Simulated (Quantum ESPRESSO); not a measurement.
# PbF2 (Fluorocronite): zone-centre phonons, part 2 of 5

Aim: the zone-centre modes of PbF2 (Fluorocronite).

Quantum ESPRESSO 7.5; DFT PBE, scalar-relativistic, plane waves, GBRV ultrasoft pseudopotentials.

So far. Step 2 (A probe with smearing): A gap of 4.4 eV opens on this mesh, so the crystal is taken as an insulator; the start stands at 2.5 GPa. Step 4 (Self-consistent run for the response): The cell stands at 0.027 GPa, close enough for phonons.

The database entry behind the starting cell differs from later determinations by our own check (0.1 to 0.3 % short, probably kX units), so it need not match the best structure at ambient conditions.

## 5. Linear response at Γ

At q = 0 one unit cell holds all displacements; symmetry groups them into irreducible representations that are solved one by one. The response to a field gives ε∞ and the Born charges, which polar modes need.

ph.in reads:

```
phonons
 &inputph
    prefix='x',
    outdir='./tmp',
    fildyn='g.dyn',
    tr2_ph=1.0d-18,
    epsil=.true.,
 /
0.000000000000 0.000000000000 0.000000000000
```

Command:

```console
> OMP_NUM_THREADS=1 mpirun -n 4 ph.x -nk 4 -in ph.in > ph.out
```

What it wrote:

```text
[banners, grids, parts of the stress and lines that vanish by symmetry left out]
[banner, memory and clock lines left out]
Program PHONON v.7.5

     ./tmp/x.save/

     IMPORTANT: XC functional enforced from input :
     Exchange-correlation= PBE
                           (   1   4   3   4   0   0   0)
     Any further DFT definition will be discarded
     Please, verify this is what you really want

     G-vector sticks info

     Check: negative core charge=   -0.000002

     negative rho (up, down):  1.441E-02 0.000E+00
     Reading collected, re-writing distributed wavefunctions in ./tmp/

     Number and degeneracy of irreps per q-point
       N         xq(1)         xq(2)         xq(3)   N irreps
       1   0.000000000   0.000000000   0.000000000       3
        3   3   3

     Calculation of q =    0.0000000   0.0000000   0.0000000

     phonons

     bravais-lattice index     =            0
     lattice parameter (alat)  =       8.0096  a.u.
     unit-cell volume          =     363.3477 (a.u.)^3
     number of atoms/cell      =            3
     number of atomic types    =            2
     kinetic-energy cut-off    =      55.0000  Ry
     charge density cut-off    =     440.0000  Ry
     convergence threshold     =      1.0E-18
     beta                      =       0.7000
     number of iterations used =            4
     Exchange-correlation= PBE
                           (   1   4   3   4   0   0   0)

     celldm(1)=    8.00963  celldm(2)=    0.00000  celldm(3)=    0.00000
     celldm(4)=    0.00000  celldm(5)=    0.00000  celldm(6)=    0.00000

     crystal axes: (cart. coord. in units of alat)
               a(1) = ( -0.7071  0.0000  0.7071 )
               a(2) = (  0.0000  0.7071  0.7071 )
               a(3) = ( -0.7071  0.7071  0.0000 )

     reciprocal axes: (cart. coord. in units 2 pi/alat)
               b(1) = ( -0.7071 -0.7071  0.7071 )
               b(2) = (  0.7071  0.7071  0.7071 )
               b(3) = ( -0.7071  0.7071 -0.7071 )

     Atoms inside the unit cell:

     Cartesian axes

     site n.  atom      mass           positions (alat units)
        1  Pb    207.2000   tau(    1) = (    0.00000    0.00000    0.00000  )
        2  F      18.9984   tau(    2) = (   -1.06066    1.06066    1.06066  )
        3  F      18.9984   tau(    3) = (   -0.35355    0.35355    0.35355  )

     Computing dynamical matrix for
                    q = (   0.0000000   0.0000000   0.0000000 )

     49 Sym.Ops. (with q -> -q+G )

     G cutoff =  715.0195  (  56833 G-vectors)     FFT grid: ( 54, 54, 54)
     G cutoff =  357.5098  (  19987 G-vectors)  smooth grid: ( 40, 40, 40)
     number of k points=    29
                       cart. coord. in units 2pi/alat
        k(    1) = (   0.0000000   0.0000000   0.0000000), wk =   0.0039062
        k(    2) = (  -0.0883883   0.0883883  -0.0883883), wk =   0.0312500
        k(    3) = (  -0.1767767   0.1767767  -0.1767767), wk =   0.0312500
        [... further k-points left out ...]

     PseudoPot. # 1 for Pb read from file:
     ./pseudo/Pb.upf
     Pseudo is Ultrasoft + core correction, Zval = 14.0
     Using radial grid of  899 points,  6 beta functions with:
                l(1) =   0
                l(2) =   0
                l(3) =   1
                l(4) =   1
                l(5) =   2
                l(6) =   2
     Q(r) pseudized with  6 coefficients,  rinner =    1.000   1.000   1.000
                                                       1.000   1.000

     PseudoPot. # 2 for F  read from file:
     ./pseudo/F.upf
     Pseudo is Ultrasoft, Zval =  7.0
     Using radial grid of  799 points,  4 beta functions with:
                l(1) =   0
                l(2) =   0
                l(3) =   1
                l(4) =   1
     Q(r) pseudized with  8 coefficients,  rinner =    0.950   0.950   0.950

     Mode symmetry, O_h (m-3m)  point group:

     Electric field:
     Dielectric constant
     Born effective charges as d Force / d E

     Atomic displacements:
     There are    3 irreducible representations

     Representation     1      3 modes -  To be done

     Representation     2      3 modes -  To be done

     Representation     3      3 modes -  To be done

     Alpha used in Ewald sum =   2.8000

     negative rho (up, down):  1.441E-02 0.000E+00

     Electric Fields Calculation

      iter #   1   av.it.:   6.9
      thresh= 1.000E-02 alpha_mix =  0.700 |ddv_scf|^2 =  8.999E-08

      iter #   2   av.it.:  13.9
      thresh= 3.000E-05 alpha_mix =  0.700 |ddv_scf|^2 =  2.308E-08

      iter #   3   av.it.:  13.8
      thresh= 1.519E-05 alpha_mix =  0.700 |ddv_scf|^2 =  2.151E-10

      iter #   4   av.it.:  13.4
      thresh= 1.467E-06 alpha_mix =  0.700 |ddv_scf|^2 =  3.321E-12

      iter #   5   av.it.:  12.8
      thresh= 1.822E-07 alpha_mix =  0.700 |ddv_scf|^2 =  2.081E-14

      iter #   6   av.it.:  13.8
      thresh= 1.442E-08 alpha_mix =  0.700 |ddv_scf|^2 =  2.663E-16

      iter #   7   av.it.:  13.5
      thresh= 1.632E-09 alpha_mix =  0.700 |ddv_scf|^2 =  4.291E-18

      iter #   8   av.it.:  13.5
      thresh= 2.071E-10 alpha_mix =  0.700 |ddv_scf|^2 =  6.589E-20

     End of electric fields calculation

          Dielectric constant in cartesian axis

          (       3.283535756      -0.000000000      -0.000000000 )
          (      -0.000000000       3.283535756       0.000000000 )
          (      -0.000000000       0.000000000       3.283535756 )

          Effective charges (d Force / dE) in cartesian axis without acoustic sum rule applied (asr)

           atom    1  Pb    Mean Z*:        3.16352
      Ex  (        3.16352        0.00000        0.00000 )
      Ey  (        0.00000        3.16352       -0.00000 )
      Ez  (        0.00000       -0.00000        3.16352 )
           atom    2  F     Mean Z*:       -1.58096
      Ex  (       -1.58096       -0.00000        0.00000 )
      Ey  (       -0.00000       -1.58096        0.00000 )
      Ez  (        0.00000        0.00000       -1.58096 )
           atom    3  F     Mean Z*:       -1.58096
      Ex  (       -1.58096       -0.00000       -0.00000 )
      Ey  (       -0.00000       -1.58096        0.00000 )
      Ez  (       -0.00000        0.00000       -1.58096 )

          Effective charges Sum: Mean:        0.00159
              0.00159        0.00000        0.00000
             -0.00000        0.00159        0.00000
             -0.00000        0.00000        0.00159

          Effective charges (d Force / dE) in cartesian axis with asr applied:
           atom    1  Pb    Mean Z*:        3.16299
      E*x (        3.16299        0.00000        0.00000 )
      E*y (        0.00000        3.16299       -0.00000 )
      E*z (        0.00000       -0.00000        3.16299 )
           atom    2  F     Mean Z*:       -1.58149
      E*x (       -1.58149       -0.00000        0.00000 )
      E*y (       -0.00000       -1.58149        0.00000 )
      E*z (       -0.00000        0.00000       -1.58149 )
           atom    3  F     Mean Z*:       -1.58149
      E*x (       -1.58149       -0.00000       -0.00000 )
      E*y (       -0.00000       -1.58149       -0.00000 )
      E*z (       -0.00000       -0.00000       -1.58149 )

     Representation #   1 modes #   1   2   3

     Self-consistent Calculation

      iter #   1   av.it.:   5.1
      thresh= 1.000E-02 alpha_mix =  0.700 |ddv_scf|^2 =  3.815E-07

      iter #   2   av.it.:  12.7
      thresh= 6.177E-05 alpha_mix =  0.700 |ddv_scf|^2 =  9.496E-10

      iter #   3   av.it.:  14.4
      thresh= 3.082E-06 alpha_mix =  0.700 |ddv_scf|^2 =  2.367E-11

      iter #   4   av.it.:  14.5
      thresh= 4.865E-07 alpha_mix =  0.700 |ddv_scf|^2 =  5.944E-13

      iter #   5   av.it.:  13.9
      thresh= 7.710E-08 alpha_mix =  0.700 |ddv_scf|^2 =  2.438E-15

      iter #   6   av.it.:  13.4
      thresh= 4.938E-09 alpha_mix =  0.700 |ddv_scf|^2 =  4.510E-18

[...]
End of self-consistent calculation

     Convergence has been achieved

     Representation #   2 modes #   4   5   6

     Self-consistent Calculation

[...]
End of self-consistent calculation

     Convergence has been achieved

     Representation #   3 modes #   7   8   9

     Self-consistent Calculation

[...]
iter #   2   av.it.:  14.7
      thresh= 9.156E-05 alpha_mix =  0.700 |ddv_scf|^2 =  2.351E-07

      iter #   3   av.it.:  14.1
      thresh= 4.848E-05 alpha_mix =  0.700 |ddv_scf|^2 =  2.102E-10

      iter #   4   av.it.:  14.7
      thresh= 1.450E-06 alpha_mix =  0.700 |ddv_scf|^2 =  6.894E-12

      iter #   5   av.it.:  14.6
      thresh= 2.626E-07 alpha_mix =  0.700 |ddv_scf|^2 =  2.359E-14

      iter #   6   av.it.:  14.0
      thresh= 1.536E-08 alpha_mix =  0.700 |ddv_scf|^2 =  1.039E-15

      iter #   7   av.it.:  14.3
      thresh= 3.224E-09 alpha_mix =  0.700 |ddv_scf|^2 =  5.130E-18

      iter #   8   av.it.:  15.0
      thresh= 2.265E-10 alpha_mix =  0.700 |ddv_scf|^2 =  3.365E-19

     End of self-consistent calculation

     Convergence has been achieved

     Number of q in the star =    1
     List of q in the star:
          1   0.000000000   0.000000000   0.000000000

          Dielectric constant in cartesian axis

          (       3.283535756      -0.000000000      -0.000000000 )
          (      -0.000000000       3.283535756       0.000000000 )
          (      -0.000000000       0.000000000       3.283535756 )

          Effective charges (d Force / dE) in cartesian axis without acoustic sum rule applied (asr)

           atom    1  Pb    Mean Z*:        3.16352
      Ex  (        3.16352        0.00000        0.00000 )
      Ey  (        0.00000        3.16352       -0.00000 )
      Ez  (        0.00000       -0.00000        3.16352 )
           atom    2  F     Mean Z*:       -1.58096
      Ex  (       -1.58096       -0.00000        0.00000 )
      Ey  (       -0.00000       -1.58096        0.00000 )
      Ez  (        0.00000        0.00000       -1.58096 )
           atom    3  F     Mean Z*:       -1.58096
      Ex  (       -1.58096       -0.00000       -0.00000 )
      Ey  (       -0.00000       -1.58096        0.00000 )
      Ez  (       -0.00000        0.00000       -1.58096 )

          Effective charges Sum: Mean:        0.00159
              0.00159        0.00000        0.00000
             -0.00000        0.00159        0.00000
             -0.00000        0.00000        0.00159

          Effective charges (d Force / dE) in cartesian axis with asr applied:
           atom    1  Pb    Mean Z*:        3.16299
      E*x (        3.16299        0.00000        0.00000 )
      E*y (        0.00000        3.16299       -0.00000 )
      E*z (        0.00000       -0.00000        3.16299 )
           atom    2  F     Mean Z*:       -1.58149
      E*x (       -1.58149       -0.00000        0.00000 )
      E*y (       -0.00000       -1.58149        0.00000 )
      E*z (       -0.00000        0.00000       -1.58149 )
           atom    3  F     Mean Z*:       -1.58149
      E*x (       -1.58149       -0.00000       -0.00000 )
      E*y (       -0.00000       -1.58149       -0.00000 )
      E*z (       -0.00000       -0.00000       -1.58149 )

     Diagonalizing the dynamical matrix

     q = (    0.000000000   0.000000000   0.000000000 )

 **************************************************************************
     freq (    1) =       0.038223 [THz] =       1.274979 [cm-1]
     freq (    2) =       0.038223 [THz] =       1.274979 [cm-1]
     freq (    3) =       0.038223 [THz] =       1.274979 [cm-1]
     freq (    4) =       2.811360 [THz] =      93.776881 [cm-1]
     freq (    5) =       2.811360 [THz] =      93.776881 [cm-1]
     freq (    6) =       2.811360 [THz] =      93.776881 [cm-1]
     freq (    7) =       7.108742 [THz] =     237.122108 [cm-1]
     freq (    8) =       7.108742 [THz] =     237.122108 [cm-1]
     freq (    9) =       7.108742 [THz] =     237.122108 [cm-1]
 **************************************************************************

     Mode symmetry, O_h (m-3m)  point group:

     freq (   1-   3) =          1.3  [cm-1]   --> T_1u G_15  G_4- I
     freq (   4-   6) =         93.8  [cm-1]   --> T_1u G_15  G_4- I
     freq (   7-   9) =        237.1  [cm-1]   --> T_2g G_25' G_5+ R
```

The job ended after 3.4 min (4 MPI ranks of Arm Neoverse V2, shared host).

Numbers from this step:

| Property | Result |
| --- | --- |
| miss of the charge sum rule | 0.001600 e |
| largest acoustic frequency at the zone centre before the sum rule | 1.27 cm⁻¹ |
| highest optical zone-centre mode (no LO-TO term) | 237.1 cm⁻¹ |
| lowest optical zone-centre mode | 93.78 cm⁻¹ |
| mean high-frequency dielectric constant | 3.284 |
| largest Born charge in size (third of the trace) | 3.163 e |

Born charge (rows field, columns displacement), before the sum rule (e), principal values of the symmetric part by kind of site:

```csv
atom,atoms with these values,low,middle,high,mean
Pb1,1,3.16,3.16,3.16,3.16
F2,2,-1.58,-1.58,-1.58,-1.58
```

In full for F2:

```
-1.58  0.00  0.00
 0.00 -1.58  0.00
 0.00  0.00 -1.58
```

High-frequency dielectric tensor:

```
3.28 0.00 0.00
0.00 3.28 0.00
0.00 0.00 3.28
```

The acoustic modes at Γ come out as far as 1.3 cm⁻¹ from zero, where they should vanish, a small numerical error; the Born charges miss their sum rule by 0.0016 e, which is good.

## 6. Zone-centre analysis

A rigid shift of the crystal must cost nothing, but grids and finite bases break this; the acoustic sum rule is imposed before the matrix is diagonalised again. With Born charges the intensities follow, and the static dielectric tensor.

dynmat.in reads:

```
 &input
    fildyn='g.dyn',
    asr='simple',
    fileig='dynmat.eig',
    lperm=.true.,
 /
```

Command:

```console
> dynmat.x -in dynmat.in > dynmat.out
```

What it wrote:

```text
[banner, memory and clock lines left out]
Program DYNMAT v.7.5

     Reading Dynamical Matrix from file g.dyn
     ...Force constants read
     ...epsilon and Z* read
     A direction for q was not specified:TO-LO splitting will be absent

     Polarizability (A^3 units)
     multiply by 0.567802 for Clausius-Mossotti correction
         9.784166   -0.000000   -0.000000
        -0.000000    9.784166    0.000000
        -0.000000    0.000000    9.784166

     IR activities are in (D/A)^2/amu units

# mode   [cm-1]    [THz]      IR
    1     -0.00   -0.0000    0.0000
    2     -0.00   -0.0000    0.0000
    3      0.00    0.0000    0.0000
    4     93.76    2.8107    7.1885
    5     93.76    2.8107    7.1885
    6     93.76    2.8107    7.1885
    7    237.11    7.1085    0.0000
    8    237.11    7.1085    0.0000
    9    237.11    7.1085    0.0000

Electronic dielectric permittivity tensor (relative, adimensional)
         3.283536   -0.000000   -0.000000
        -0.000000    3.283536    0.000000
        -0.000000    0.000000    3.283536

 ... with zone-center polar mode contributions
        35.677741    0.000000   -0.000000
         0.000000   35.677741    0.000000
         0.000000    0.000000   35.677741

[end of the log left out, with the tail of the file of modes that dynmat.x writes under the same name]
```

Elapsed: 0.45 s, on 1 thread.

Read from the output:

| Quantity | Value |
| --- | --- |
| lowest optical zone-centre mode | 93.76 cm⁻¹ |
| mean static dielectric constant | 35.68 |

Unit eigenvectors of the mass-weighted matrix after the sum rule; no LO-TO term. Modes at Γ, with each element's share of the kinetic energy:

```csv
mode,frequency (cm⁻¹),symmetry,Pb %,F %
1,0.0,acoustic,85,15
2,0.0,acoustic,85,15
3,0.0,acoustic,85,15
4,93.8,T1u,15,85
5,93.8,T1u,15,85
6,93.8,T1u,15,85
7,237.1,T2g,0,100
8,237.1,T2g,0,100
9,237.1,T2g,0,100
```

Displacements in mode 4 (93.8 cm⁻¹), the largest set to 1:
```
Pb1  0.01 -0.04 -0.18
F2  -0.05  0.24  1.00
F3  -0.05  0.24  1.00
```

Displacements in mode 9 (237.1 cm⁻¹), the largest set to 1:
```
Pb1  0.00  0.00  0.00
F2   0.00  0.00  1.00
F3   0.00  0.00 -1.00
```

Degenerate modes summed, no LO-TO term. Lines of the infrared spectrum (strongest = 100):

```csv
position (cm⁻¹),lines merged,label,"IR intensity, relative"
94,3,T1u,100
237,3,T2g,0.0
```

Static dielectric tensor (ions relaxed, fixed cell):

```
35.68  0.00  0.00
 0.00 35.68  0.00
 0.00  0.00 35.68
```

The rule moves no optical mode by more than 0.1 cm⁻¹.

(Continued in part 3 of 5.)

[Host names and launcher messages were left out of these logs when they were recorded.]

[Logs are printed without paths, hosts, clocks, repeated set-up lines and the standing remarks that a program may print on its own settings, such as how far it seeks lower states.]

[Hosts, paths, dates, database ids (printed as entryN), source tags and the programs' standing remarks are cut or masked in the printed files.]
